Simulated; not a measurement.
# Ge3H (hydrogen-terminated (111) film, 6 layers): the gap up the ladder of methods, part 2 of 2

Which level of theory is worth its cost for the gap of Ge3H (hydrogen-terminated (111) film, 6 layers)?

Density functionals, hybrids and G0W0, plane waves, PAW. Known limits of the many-body steps: not at the basis limit; coarse mesh for a sheet; no spin-orbit coupling.

So far. Step 3 (PBEsol+SOC on the 6×6×1 mesh): The gap stands −0.10 eV against PBEsol. Step 4 (HSE06 on the 6×6×1 mesh): The gap stands +0.71 eV against PBEsol.

In doubt: masses and optical values from hybrid runs of this build are listed as unsure (step 6), which bears on the screening that GW takes from such a start.

## Step 5: G0W0@PBEsol, 6×6×1 mesh, 897 empty bands, screening to 75 eV, PAW set soft_1 files

G0W0 replaces the xc potential by the self-energy, built once from these orbitals. Only a window of levels is corrected, while the sums run over the empty bands that the input names. This step takes PAW set soft_1 files.

This step: G0W0 on PBEsol, plane waves, PAW; PAW set soft_1.

The input, input.yaml:

```yaml
crystal:
  lattice:
    - [4.000810168, 0.0, 0.0]
    - [-2.000405084, 3.4648032412, 0.0]
    - [0.0, 0.0, 43.9]
  atoms:
    - { symbol: Ge, position: [0.3333333333, 0.6666666667, 0.4172375735] }
    - { symbol: Ge, position: [0.0, 0.0, 0.4350418714] }
    - { symbol: Ge, position: [0.0, 0.0, 0.4906877704] }
    - { symbol: Ge, position: [0.6666666667, 0.3333333333, 0.5093122296] }
    - { symbol: Ge, position: [0.6666666667, 0.3333333333, 0.5649581286] }
    - { symbol: Ge, position: [0.3333333333, 0.6666666667, 0.5827624265] }
    - { symbol: H, position: [0.3333333333, 0.6666666667, 0.3818705692] }
    - { symbol: H, position: [0.3333333333, 0.6666666667, 0.6181294308] }
  periodic: [true, true, false]
kpoints:
  mp_grid: { grid: [6, 6, 1] }
hamiltonian:
  xc: pbesol
  pseudopotentials: { kind: paw, paw: { folder: soft_1 }, xc_functional: pbe }
scf:
  occupations: { method: fixed }
  convergence: { dr2_threshold: 1.0e-10 }
gw:
  n_empty_bands: 897
  ecut_chi: 75.0
  qp_bands: [v2, c2]
  qp_kpoints: band_edges
  screening: { model: contour_deformation }
```

Launch:

```sh
$ dft run input.yaml --threads 3 --pin off --max-ram 92160MiB --backend cuda --events-out ev --progress --plain --runs-dir out --devices 1 --max-vram 13GiB
```

Numbers of over 12 decimals in the logs are rounded to 6 here.

What it wrote:

```text
GPUs: using 1 of 1 available (devices: 1).
[...]
GPU FFT provider: cuFFT
GPU libraries: cuBLAS 13.8.2, cuFFT 12.4.0, cuSOLVER 12.3.4
Crystal: 8 atoms, lattice volume = 608.543 Å³
Basis set: ecut = 420 eV, 11979 PW (Γ)
Bands: 52, of which v1, the nominal top of the filled ones, is band 43 counted from 1 (42 counted from 0)
Symmetry: 12 space group operations
[...]
k-points: 7 of 36
[...]
1    45     -2.5111    -8.8462    -3.6902   -12.8437  0.7175    -2.1952    -2.2039  root
[...]
6    42     -6.7624   -14.7569     1.6527   -12.7415  0.6970    -7.1387    -7.1251  root
     6    43     -6.7624   -14.7569     1.6527   -12.7415  0.6970    -7.1387    -7.1251  root
     6    44     -1.9699    -7.4466    -3.8938   -11.6308  0.7202    -1.6720    -1.6795  root
     6    45     -1.9699    -7.4466    -3.8938   -11.6308  0.7202    -1.6720    -1.6795  root
[key lines of the parts left out:]
SCF converged after 11 iterations
Free energy (F): -25551.676239 eV
Fermi energy:    -4.400045 eV
```

It took 69 s on 1 × NVIDIA H100 80GB HBM3 (shared by 6 runs) with 3 threads of AMD EPYC 7R13 (Zen 3), shared host; peak memory 3.6 GiB.

This step gave:

```yaml
bands_summed: 940
plane_waves_in_the_screening_matrix: 871
g0w0_gap_on_the_mesh: 1.154 eV
k_of_the_valence_top: 0, 0, 0
k_of_the_conduction_bottom: 0, 0, 0
starting_gap_on_the_mesh: 0.4783 eV
least_direct_g0w0_gap_on_the_computed_points: 1.154 eV
```

The gap on the mesh goes from 0.48 eV to 1.15 eV, a correction of +0.68 eV. Between the two edge states, bare exchange in place of the xc potential would open the gap by 4.76 eV, and correlation takes back 4.08 eV.

## Step 6: G0W0@HSE06, 6×6×1 mesh, 417 empty bands, screening to 45 eV, PAW set soft_1 files

One-shot GW remembers its start. Another functional's orbitals and levels show by how much. Bands and cutoff are not those of the step before, so part of the change comes from them.

This step: G0W0 on HSE06, plane waves, PAW; PAW set soft_1.

Changes to input.yaml since step 5:

```diff
@@ -18,10 +18,9 @@
 hamiltonian:
-  xc: pbesol
-  pseudopotentials: { kind: paw, paw: { folder: soft_1 }, xc_functional: pbe }
+  xc: hse06
+  pseudopotentials: { kind: paw, paw: { folder: soft_1 } }
 scf:
   occupations: { method: fixed }
-  convergence: { dr2_threshold: 1.0e-10 }
 gw:
-  n_empty_bands: 897
-  ecut_chi: 75.0
+  n_empty_bands: 417
+  ecut_chi: 45
   qp_bands: [v2, c2]
```

What it wrote:

```text
GPUs: using 1 of 1 available (devices: 1).
[...]
GPU FFT provider: cuFFT
GPU libraries: cuBLAS 13.8.2, cuFFT 12.4.0, cuSOLVER 12.3.4
Crystal: 8 atoms, lattice volume = 608.543 Å³
Basis set: ecut = 420 eV, 11979 PW (Γ)
Bands: 52, of which v1, the nominal top of the filled ones, is band 43 counted from 1 (42 counted from 0)
Symmetry: 12 space group operations
[...]
k-points: 7 of 36
[...]
1    44     -2.2131    -8.5334    -3.1918   -12.1654  0.7771    -1.7680    -1.7729  root
     1    45     -2.1738    -8.5525    -3.2522   -12.1986  0.7734    -1.7760    -1.7799  root
[...]
6    42     -7.3098   -14.8187     1.7199   -13.1402  0.7540    -7.2685    -7.2684  root
     6    43     -7.3098   -14.8187     1.7199   -13.1402  0.7540    -7.2685    -7.2684  root
     6    44     -1.5728    -7.0693    -3.4542   -10.7992  0.7754    -1.2952    -1.2971  root
     6    45     -1.5728    -7.0693    -3.4542   -10.7992  0.7754    -1.2952    -1.2971  root
[key lines of the parts left out:]
Free energy (F): -25806.522529 eV
Fermi energy:    -4.756990 eV
```

Run time: 2.2 min. Hardware: 1 × NVIDIA H100 80GB HBM3 (shared by 6 runs) with 3 threads; peak memory 3.1 GiB.

Numbers from this step:

```yaml
bands_summed: 460
plane_waves_in_the_screening_matrix: 409
g0w0_gap_on_the_mesh: 1.616 eV
k_of_the_valence_top: 0, 0, 0
k_of_the_conduction_bottom: 0, 0, 0
starting_gap_on_the_mesh: 1.192 eV
least_direct_g0w0_gap_on_the_computed_points: 1.616 eV
```

Against the run with 6×6×1 mesh, 897 empty bands, screening to 75 eV, PAW set soft_1 files on PBEsol, the gap moves by +0.46 eV, while the start moved by +0.71 eV.

## Step 7: The ladder

Times are wall times on 1 × NVIDIA H100 80GB HBM3 (shared by 6 runs) with 3 threads of AMD EPYC 7R13 (Zen 3), shared host, good to a factor of about two. G0W0 rows are gaps on the mesh, lowered by the amount that the mesh misses the start's edges, a rough step that assumes the same correction there, and left as they are where G0W0 moved an edge. Each GW time includes its own self-consistent start, and the row with a band path holds that path's cost.

| level | mesh | empty bands, cutoff | gap (eV) | least direct gap (eV) | time |
| --- | --- | --- | --- | --- | --- |
| PBEsol | 6×6×1 | - | 0.48 | 0.48 | 14 s |
| PBEsol+SOC | 6×6×1 | - | 0.38 | 0.38 | 15 s |
| HSE06 | 6×6×1 | - | 1.19 | 1.19 | 53 s |
| G0W0@PBEsol | 6×6×1 | 897, 75 eV | 1.15 | - | 69 s |
| G0W0@HSE06 | 6×6×1 | 417, 45 eV | 1.62 | - | 2.2 min |

## Step 8: What came out

```
PBEsol           : 0.48 eV
PBEsol+SOC       : 0.38 eV
HSE06            : 1.19 eV
G0W0@PBEsol      : 1.15 eV (940 bands)
G0W0@HSE06       : 1.62 eV (460 bands)
how G0W0 is read : gap on the mesh, lowered by the amount that the mesh misses the start's edges, a rough step that assumes the same correction there
known limits     : not at the basis limit; coarse mesh for a sheet; no spin-orbit coupling
```

In words: The lowest rung within 0.25 eV of G0W0@PBEsol is HSE06 (1.19 eV), though that yardstick moves with the start of G0W0. Of the functionals, HSE06 lies nearest G0W0@PBEsol (+0.04 eV). The G0W0 values span 0.46 eV over their starting points, which themselves span 0.71 eV; the highest and lowest are at different counts of bands, so the spread is not like for like. Spin-orbit coupling changes the PBEsol gap by −0.10 eV; only rows marked SOC hold it. The G0W0 rows differ in bands and cutoff, so their differences hold a basis part of either sign. Bands and cutoff are finite, so the gap is not at the basis limit. The miss can reach some tenths of an eV and take either sign; the mesh is an error of its own. In a film the band edges may be surface states, so its gap need not approach the bulk's. At these cutoffs the gaps of films stand short of the band limit, often by tenths of an eV, while the trend with thickness is less touched. The mesh in the plane is coarse for a sheet; gap and any exciton binding can still move on denser ones.

[Paths, hosts, dates, memory and timing lines, banners, echoed tables and standing remarks are left out of the program output.]

[Logs are printed without paths, hosts, clocks, repeated set-up lines and the standing remarks that a program may print on its own settings, such as how far it seeks lower states.]

[Runs of the session that timed out or met a known fault of the program may be left out.]

[Cells called generated may have been cut or substituted from an entry of the Crystallography Open Database or the Materials Project.]

[Hosts, paths, dates, database ids (printed as entryN), source tags and the programs' standing remarks are cut or masked in the printed files.]
